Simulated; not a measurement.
# Simulated STM of Ni(321), part 2 of 3

Wanted: filled- and empty-state images of Ni(321).

Plane-wave DFT, PBEsol, built-in PAW (the session's first sound run).

So far, work function, upper face (eV): step 2 (relaxation) 4.73.

## (3) Images and spectra

This step: plane-wave DFT, PBEsol, built-in PAW; Tersoff-Hamann images.

In the Tersoff-Hamann model the current follows the density of the states between the Fermi level and the bias, at the tip's place. That density is a faint tail, so the mesh is dense, empty bands are added and converged tightly, and narrow windows give the spectrum.

Contents of input.yaml:

```yaml
crystal:
  lattice:
    - [4.31110195, 0.0, 0.0]
    - [-1.43703398, 5.37688882, 0.0]
    - [0.0, 0.0, 25.9372159296]
  atoms:
    - { symbol: Ni, position: [0.28571429, 0.35714286, 0.3277144325], spin: 0.7 }
    - { symbol: Ni, position: [0.71428571, 0.14285714, 0.3458497554], spin: 0.7 }
    - { symbol: Ni, position: [0.14285714, 0.92857143, 0.3639850783], spin: 0.7 }
    - { symbol: Ni, position: [0.57142857, 0.71428571, 0.3821204012], spin: 0.7 }
    - { symbol: Ni, position: [0.0, 0.5, 0.4002557241], spin: 0.7 }
    - { symbol: Ni, position: [0.42857143, 0.28571429, 0.418391047], spin: 0.7 }
    - { symbol: Ni, position: [0.8583182232, 0.0700212578, 0.433947218], spin: 0.7 }
    - { symbol: Ni, position: [0.2877586463, 0.8563652929, 0.4522569936], spin: 0.7 }
    - { symbol: Ni, position: [0.716780946, 0.643806369, 0.4704216638], spin: 0.7 }
    - { symbol: Ni, position: [0.1459137891, 0.4304822734, 0.4880525942], spin: 0.7 }
    - { symbol: Ni, position: [0.5782829916, 0.2159260287, 0.5053489991], spin: 0.7 }
    - { symbol: Ni, position: [0.0054768362, 0.0040015693, 0.5226653301], spin: 0.7 }
    - { symbol: Ni, position: [0.4338572106, 0.7922491737, 0.5407526066], spin: 0.7 }
    - { symbol: Ni, position: [0.8633034082, 0.5778233607, 0.5580145631], spin: 0.7 }
    - { symbol: Ni, position: [0.2935440191, 0.3605565546, 0.5749952176], spin: 0.7 }
    - { symbol: Ni, position: [0.7298348087, 0.1441808239, 0.5950964524], spin: 0.7 }
    - { symbol: Ni, position: [0.156583123, 0.9367126526, 0.6121502184], spin: 0.7 }
    - { symbol: Ni, position: [0.5844450679, 0.7230158399, 0.6279585464], spin: 0.7 }
    - { symbol: Ni, position: [0.0154133601, 0.510473918, 0.6433468311], spin: 0.7 }
    - { symbol: Ni, position: [0.4490761992, 0.3071136521, 0.6583036367], spin: 0.7 }
magnetization:
  spin_polarized: true
kpoints:
  mp_grid: { grid: [14, 12, 1] }
hamiltonian:
  xc: pbesol
scf:
  occupations: { method: fermi_dirac, width: 0.05 }
  convergence: { dr2_threshold: 1.0e-09 }
  n_extra_bands: 38
efield:
  axis: 3
  dipole_correction: true
  ramp_position: 0.97
  ramp_width: 0.06
output:
  band_densities:
    - { e_range: [-0.3, 0] }
    - { e_range: [-1.0, 0] }
    - { e_range: [-2.0, 0] }
    - { e_range: [0, 0.3] }
    - { e_range: [0, 1.0] }
    - { e_range: [0, 2.0] }
    - { e_range: [-2.0, -1.8] }
    - { e_range: [-1.8, -1.6] }
    - { e_range: [-1.6, -1.4] }
    - { e_range: [-1.4, -1.2] }
    - { e_range: [-1.2, -1.0] }
    - { e_range: [-1.0, -0.8] }
    - { e_range: [-0.8, -0.6] }
    - { e_range: [-0.6, -0.4] }
    - { e_range: [-0.4, -0.2] }
    - { e_range: [-0.2, 0.0] }
    - { e_range: [0.0, 0.2] }
    - { e_range: [0.2, 0.4] }
    - { e_range: [0.4, 0.6] }
    - { e_range: [0.6, 0.8] }
    - { e_range: [0.8, 1.0] }
    - { e_range: [1.0, 1.2] }
    - { e_range: [1.2, 1.4] }
    - { e_range: [1.4, 1.6] }
    - { e_range: [1.6, 1.8] }
    - { e_range: [1.8, 2.0] }
  band_residual_tolerance: 0.0001
  dos: { projected: true, e_range: [-5, 4] }
  write_potential: true
  write_density: true
  volumetric_format: npy
```

Launch:

```
$ dft run input.yaml --threads 4 --pin off --max-ram 12288MiB --backend cpu --events-out ev --progress --plain --runs-dir out
```

Numbers of over 12 decimals in the logs are rounded to 6 here.

What it wrote:

```text
Warning: the band count 218 (scf.n_extra_bands) hosts the net moment |M| = 14.0000 μB (N_el = 360) but caps the reachable moment at 2·n_bands − N_el = 76.0000 μB, below the 225 bands that the automatic rule leaves for it — a moment growing past the seed, or the majority channel's smearing tail, pins there with fewer empty majority states than that count leaves; raise or omit scf.n_extra_bands unless the cap is intended
[...]
Crystal: 20 atoms, lattice volume = 601.233 Å³
Basis set: ecut = 420 eV, 11749 PW (Γ)
Bands: 218, of which v1, the nominal top of the filled ones, is band 180 counted from 1 (179 counted from 0)
Symmetry: 1 space group operations
k-points: 86 of 168 (time reversal used)
[...]
Starting moments: Σ|m| = 14 μB on 20 of 20 sites
[...]
SCF iter   1: F=—  HF=-116075.088501 eV  |F-HF|=—  |Δ(HF+E_count)|=         —  Δρ=4.76e-2 (↑2.07e-2 ↓4.76e-2)  dr2=2.39e1  dr2_m=4.54e0  M=17.251 μB ∫|m|=18.075 μB  β_m=1.00  ethr=3.10e-3  p=0.000 e·Å  D=7.11e-8 V/Å  ΔV_dip=-0.00 eV  dr2_dipole=5.42e-2  V_vac-E_F(+/−)=7.17/7.17 eV  ⟨swp⟩=8.6  Hψ=176117  notcnv=0  defer=2476
[...]
SCF iter  20: F=-116091.309565 eV  HF=-116091.309565 eV  |F-HF|=3.06e-10  |Δ(HF+E_count)|=  3.78e-10  Δρ=6.17e-8 (↑2.35e-8 ↓6.17e-8)  dr2=1.89e-11  dr2_m=6.09e-12  M=13.469 μB ∫|m|=15.204 μB  ethr=1.00e-12  p=-0.014 e·Å  D=-4.17e-3 V/Å  ΔV_dip=0.11 eV  dr2_dipole=1.51e-14  V_vac-E_F(+/−)=4.72/4.62 eV  ⟨swp⟩=16.0  Hψ=160434  notcnv=0
SCF 1 converged in 20 iterations: F = -116091.309565 eV  dr2 = 1.89e-11
[...]
WARN: The input density's exchange-correlation potential varies sharply where the density is thin. Do not read a vacuum level from v_tot or v_xc, or from such a field of the output density. On a cell that repeats whose density bears no net charge and no dipole along the vacuum's axis use v_es (v_loc + v_h of the components); under efield.dipole_correction with no amplitude use v_es + v_field, which holds any external [...]
SCF converged after 20 iterations
the last check of whether an eigenvalue changes by more than its tolerance under the output density was not made (no_room)
Magnetization: 13.4688 μB (186.7344 up, 173.2656 down)
Absolute magnetization: 15.2192 μB (∫|ρ↑−ρ↓|, with the PAW one-centre terms)
[...]
Per-site moments (μB) at R_I (Å): [(0.802606, 1.026719), (0.769155, 1.002054), (0.728606, 1.003321), (0.704169, 1.003561), (0.677201, 0.998280), (0.696222, 0.992055), (0.704399, 1.002054), (0.695605, 1.002693), (0.678459, 0.994738), (0.654173, 0.990832), (0.668254, 0.992055), (0.681225470435, 1.006444), (0.692699, 0.994734), (0.698931, 0.975811), (0.685564, 0.950547), (0.676237, 0.971070), (0.699429, 1.002576), (0.725620, 0.977941), (0.758908, 0.975811), (0.787755, 0.950547)]
Free energy (F): -116091.309565 eV
[...]
Internal energy: -116091.015662 eV  (E = F + TS)
E sigma→0 (E₀):  -116091.162613 eV
Entropy (-TS):   -0.293902 eV (-14.695 meV/atom)
Fermi energy:    3.571158 eV
Dipole field:    D = -0.004172 V/Å  (p = -0.013862 e·Å, saw-weighted, corrected)
Work function:   Φ+ = 4.7234 eV   Φ− = 4.6151 eV
[...]
--- Band table (eV; the first three rows and the last of 172) ---
  k-point 0 ↑: bands = [... 176 lower, 2.8541, 2.8873, 2.9027, 2.9200, 2.9509, 2.9886, 3.0297, 3.0685, ... 34 higher]
  k-point 1 ↑: bands = [... 176 lower, 2.8787, 2.8924, 2.9066, 2.9283, 2.9316, 2.9862, 3.0275, 3.0443, ... 34 higher]
  k-point 2 ↑: bands = [... 176 lower, 2.8855, 2.8918, 2.9052, 2.9145, 2.9510, 2.9593, 2.9752, 3.0406, ... 34 higher]
  k-point 85 ↓: bands = [... 176 lower, 3.6973, 3.7081, 3.7665, 3.7691, 3.8171, 3.8279, 3.9088, 3.9168, ... 34 higher]
--- Band densities, each state counted as filled ---
  window                                       electrons  max residual (eV)  cut levels
  e_range: [-0.3, 0]                 1.000000 + 8.875000             3.2e-6           0
  e_range: [-1, 0]                 21.738095 + 26.755952             3.2e-6           0
  e_range: [-2, 0]                 48.565476 + 52.482143             3.2e-6           0
  e_range: [0, 0.3]                 0.964286 + 10.511905             9.1e-6           0
  e_range: [0, 1]                   3.339286 + 15.321429             5.0e-5           0
  e_range: [0, 2]                   6.410714 + 18.827381             5.0e-5           0
  e_range: [-2, -1.8]                5.261905 + 4.910714             1.9e-6           0
  e_range: [-1.8, -1.6]              4.529762 + 5.857143             1.9e-6           0
  e_range: [-1.6, -1.4]              5.154762 + 5.255952             1.9e-6           0
  e_range: [-1.4, -1.2]              5.809524 + 5.095238             1.7e-6           0
  e_range: [-1.2, -1]                6.071429 + 4.607143             1.7e-6           0
  e_range: [-1, -0.8]                7.238095 + 4.547619             1.8e-6           0
  e_range: [-0.8, -0.6]              8.892857 + 5.470238             1.9e-6           0
  e_range: [-0.6, -0.4]              4.130952 + 5.190476             1.8e-6           0
  e_range: [-0.4, -0.2]              0.773810 + 5.571429             1.8e-6           0
  e_range: [-0.2, 0]                 0.702381 + 5.976190             3.2e-6           0
  e_range: [0, 0.2]                  0.720238 + 7.553571             9.1e-6           0
  e_range: [0.2, 0.4]                0.607143 + 5.089286             7.9e-6           0
  e_range: [0.4, 0.6]                0.720238 + 0.964286             5.0e-5           0
  e_range: [0.6, 0.8]                0.767857 + 0.809524             4.8e-5           0
  e_range: [0.8, 1]                  0.523810 + 0.904762             4.6e-5           0
  e_range: [1, 1.2]                  0.636905 + 0.767857             4.9e-5           0
  e_range: [1.2, 1.4]                0.583333 + 0.744048             3.5e-5           0
  e_range: [1.4, 1.6]                0.613095 + 0.678571             3.4e-5           0
  e_range: [1.6, 1.8]                0.636905 + 0.636905             3.4e-5           0
  e_range: [1.8, 2]                  0.601190 + 0.678571             3.2e-5           0
```

Wall time 52 min (4 threads of Arm Neoverse V1, shared host); peak memory 9.7 GiB.

Numbers from this step:

* energy at zero smearing: -116091.1626 eV
* total moment: 13.47 μB
* work function, upper face: 4.723 eV
* work function, lower face: 4.615 eV
* dipole along the normal: -0.01386 e·Å
* decay constant at -0.3 V: 1.197 Å⁻¹
* decay constant at -1 V: 1.229 Å⁻¹
* decay constant at -2 V: 1.259 Å⁻¹
* decay constant at +0.3 V: 1.164 Å⁻¹
* decay constant at +1 V: 1.082 Å⁻¹
* decay constant at +2 V: 1.036 Å⁻¹
* step between the vacuum levels: 0.1082 eV

Tip height over the top atom over a1 and a2. Constant current at the density 5.729e-04 e/Å^3, sample bias +2 V.

Values in Å, 12 rows by 16 columns, each cell a mean:
```
2.60 2.63 2.67 2.70 2.72 2.73 2.73 2.71 2.69 2.66 2.62 2.59 2.56 2.55 2.55 2.57
2.64 2.66 2.68 2.69 2.70 2.71 2.70 2.69 2.68 2.66 2.65 2.63 2.62 2.61 2.61 2.62
2.75 2.76 2.77 2.77 2.78 2.78 2.78 2.78 2.77 2.77 2.76 2.75 2.74 2.74 2.74 2.75
2.90 2.91 2.91 2.91 2.92 2.92 2.93 2.93 2.93 2.93 2.93 2.92 2.92 2.91 2.91 2.90
3.01 3.01 3.02 3.02 3.04 3.05 3.06 3.07 3.07 3.07 3.07 3.06 3.05 3.03 3.02 3.02
3.09 3.09 3.10 3.11 3.13 3.15 3.17 3.18 3.19 3.18 3.18 3.16 3.14 3.12 3.10 3.09
3.12 3.13 3.15 3.17 3.20 3.23 3.25 3.26 3.26 3.25 3.24 3.22 3.19 3.16 3.14 3.12
3.10 3.12 3.15 3.18 3.22 3.25 3.27 3.28 3.28 3.26 3.24 3.21 3.17 3.14 3.11 3.10
3.04 3.07 3.11 3.15 3.19 3.22 3.24 3.25 3.24 3.22 3.19 3.15 3.11 3.07 3.04 3.03
2.93 2.97 3.02 3.07 3.11 3.14 3.15 3.15 3.14 3.11 3.07 3.02 2.97 2.93 2.90 2.90
2.80 2.85 2.90 2.95 2.99 3.02 3.02 3.02 2.99 2.96 2.91 2.85 2.80 2.76 2.75 2.76
2.67 2.72 2.77 2.82 2.85 2.87 2.87 2.86 2.83 2.79 2.74 2.69 2.64 2.61 2.61 2.63
```
Columns: a1 from 0 to 0.967; rows upwards: a2 from 0 to 0.95.

Tip height over the top atom over a1 and a2. Constant current at the density 9.027e-06 e/Å^3, sample bias +2 V, tip polarisation 0.4 along the up spin.

Ten even steps from '0' (4.76 Å) to '9' (5.17 Å):
```
000111111111111111100000000000
000001111111111100000000000000
000111111111111111000000000000
111111222222222221111111111111
222233333333333333333332222222
444444444444444444444444444444
555555555555566666665555555555
666666666777777777777777666666
777777777888888888888888777777
888888888889999999999888888888
888888899999999999999999988888
888888999999999999999999988888
888888999999999999999999888888
778888889999999999998888888777
777777888888888888888877777777
666666777777777777777666666666
455555666666666666665555544444
333444455555555554444433333333
222233333444443333332222222222
111122222222222222111111000001
```
Columns: a1 from 0 to 0.967; rows upwards: a2 from 0 to 0.95.

Tip height over the top atom over a1 and a2. Constant current at the density 3.444e-07 e/Å^3, sample bias -0.3 V.

Ten even steps from '_' (4.78 Å) to '@' (5.16 Å):
```
__..........::::::::::::::::............____________________
________..........................__________________________
__________........................__________________________
..................................................________..
::::::::::::::::::::::::::::::::::::::::::::::::::::::::::::
----------------------================----------------------
==============++++++++++++++++++++++++++++++++==============
++++++++++****************************************++++++++++
********##################%%%%%%##################**********
############%%%%%%%%%%%%%%%%%%%%%%%%%%%%%%%%%%%%############
%%%%%%%%%%%%%%%%@@@@@@@@@@@@@@@@@@@@@@@@@@%%%%%%%%%%%%%%%%%%
%%%%%%%%%%%%@@@@@@@@@@@@@@@@@@@@@@@@@@@@@@@@%%%%%%%%%%%%%%%%
%%%%%%%%%%@@@@@@@@@@@@@@@@@@@@@@@@@@@@@@@@@@%%%%%%%%%%%%%%%%
##%%%%%%%%%%@@@@@@@@@@@@@@@@@@@@@@@@@@@@%%%%%%%%%%##########
########%%%%%%%%%%@@@@@@@@@@@@@@%%%%%%%%%%##################
******########%%%%%%%%%%%%%%%%%%%%########******************
++++++********##################********++++++++++++++++++++
======++++++++++************++++++++++==========----------==
--------==========================--------::::::::::::::::::
..::::::::::------------------::::::::::....................
```
Columns: a1 from 0 to 0.967; rows upwards: a2 from 0 to 0.95.

Tip height over the top atom over a1 and a2. Constant current at the density 1.288e-06 e/Å^3, sample bias -2 V.

Ten even steps from '0' (4.85 Å) to '9' (5.12 Å):
```
001111111111111111000000000000
000011111111111100000000000000
001111111111111111000000000000
111112222222222211111111111111
222223333333333333322222222222
344444444444444444444444443333
555555555555555555555555555555
666666666777777777776666666666
777777778888888888888777777777
888888888899999999988888888888
888888999999999999999998888888
888899999999999999999998888888
888889999999999999999988888888
788888899999999999888888777777
777778888888888888877777766666
666667777777777777666666555555
455555666666666665555544444444
334444455555555444433333333333
222333333333333333222211111112
111122222222222221111100000001
```
Columns: a1 from 0 to 0.967; rows upwards: a2 from 0 to 0.95.

Density over a1 and a2. Constant height 5 Å over the top atom, sample bias +0.3 V.

Ten even steps from '_' (2.87 × 1e-7 e/Å³) to '@' (6.48 × 1e-7 e/Å³):
```
________............................________________________
______________..............________________________________
____________________________________________________________
________........................____________________________
............................................................
::::::::::::::::::::::::::::::::::::::::::::::::::::::::::::
------------------------------------------------------------
==========================++++++++++++++++++++==============
++++++++++++++++++++******************************++++++++++
******************################################**********
**********##########%%%%%%%%%%@@@@@@%%%%%%%%%%##########****
******##########%%%%%%@@@@@@@@@@@@@@@@@@@@%%%%%%##########**
******########%%%%%%@@@@@@@@@@@@@@@@@@@@@@%%%%%%########****
**********######%%%%@@@@@@@@@@@@@@@@@@@@%%%%######**********
++++++******######%%%%%%%%@@@@%%%%%%%%%%######******++++++++
======++++++******####################******++++++==========
------======++++++******************++++++======------------
::::::------========++++++++++========--------::::::::::::::
....::::::::------------------------::::::::................
__..........::::::::::::::::::::::............______________
```
Columns: a1 from 0 to 0.967; rows upwards: a2 from 0 to 0.95.

Local density of states 4 A over the top atom against energy, zero at the Fermi level; values in e/(Å³ eV):

| energy (eV) | mean over the cell | over Ni (atom 20) |
| --- | --- | --- |
| -1.90 | 2.7e-6 | 3.2e-6 |
| -1.70 | 2.9e-6 | 3.2e-6 |
| -1.50 | 3.3e-6 | 3.9e-6 |
| -1.30 | 5.6e-6 | 6.6e-6 |
| -1.10 | 7.6e-6 | 9.6e-6 |
| -0.90 | 9.3e-6 | 1.4e-5 |
| -0.70 | 9.9e-6 | 1.4e-5 |
| -0.50 | 1.4e-5 | 2.0e-5 |
| -0.30 | 1.1e-5 | 1.8e-5 |
| -0.10 | 1.4e-5 | 2.2e-5 |
| 0.10 | 1.5e-5 | 2.4e-5 |
| 0.30 | 1.5e-5 | 2.6e-5 |
| 0.50 | 2.3e-5 | 3.4e-5 |
| 0.70 | 2.9e-5 | 3.9e-5 |
| 0.90 | 4.3e-5 | 5.8e-5 |
| 1.10 | 4.6e-5 | 6.1e-5 |
| 1.30 | 3.8e-5 | 5.1e-5 |
| 1.50 | 4.4e-5 | 6.8e-5 |
| 1.70 | 5.2e-5 | 8.4e-5 |
| 1.90 | 6.4e-5 | 1.1e-4 |

Table of spin polarisation of the vacuum states at 4 A by energy, zero at the Fermi level:

| energy (eV) | mean over the cell | over Ni (atom 20) |
| --- | --- | --- |
| -1.90 | 0.287 | 0.341 |
| -1.70 | 0.317 | 0.247 |
| -1.50 | 0.389 | 0.323 |
| -1.30 | 0.138 | 0.180 |
| -1.10 | 0.129 | 0.348 |
| -0.90 | 0.122 | 0.401 |
| -0.70 | -0.00268 | 0.298 |
| -0.50 | -0.00427 | 0.142 |
| -0.30 | -0.209 | -0.232 |
| -0.10 | -0.467 | -0.464 |
| 0.10 | -0.439 | -0.448 |
| 0.30 | -0.411 | -0.505 |
| 0.50 | 0.431 | 0.394 |
| 0.70 | 0.575 | 0.526 |
| 0.90 | -0.223 | -0.234 |
| 1.10 | -0.284 | -0.298 |
| 1.30 | -0.306 | -0.296 |
| 1.50 | 0.305 | 0.439 |
| 1.70 | 0.0443 | 0.110 |
| 1.90 | -0.0328 | -0.0792 |

States from -2 to 0 eV. Planar mean of the window's density against height over the top atom:

| height over the top atom (Å) | planar mean of the window's density (e/Å³) |
| --- | --- |
| 1.50 | 0.00857 |
| 1.75 | 0.00460 |
| 2.00 | 0.00244 |
| 2.25 | 0.00130 |
| 2.50 | 6.9e-4 |
| 2.75 | 3.7e-4 |
| 3.00 | 2.0e-4 |
| 3.25 | 1.1e-4 |
| 3.50 | 5.6e-5 |
| 3.75 | 3.0e-5 |
| 4.00 | 1.6e-5 |
| 4.25 | 8.5e-6 |
| 4.50 | 4.5e-6 |
| 4.75 | 2.4e-6 |
| 5.00 | 1.3e-6 |
| 5.25 | 6.9e-7 |
| 5.50 | 3.7e-7 |
| 5.75 | 2.0e-7 |
| 6.00 | 1.0e-7 |
| 6.25 | 5.6e-8 |
| 6.50 | 3.0e-8 |
| 6.75 | 1.6e-8 |
| 7.00 | 8.7e-9 |

(Part 2 of 3 ends here.)

[Logs are printed without paths, hosts, clocks, repeated set-up lines and the standing remarks that a program may print on its own settings, such as how far it seeks lower states.]

[Hosts, paths, dates, database ids (printed as entryN), source tags and the programs' standing remarks are cut or masked in the printed files.]
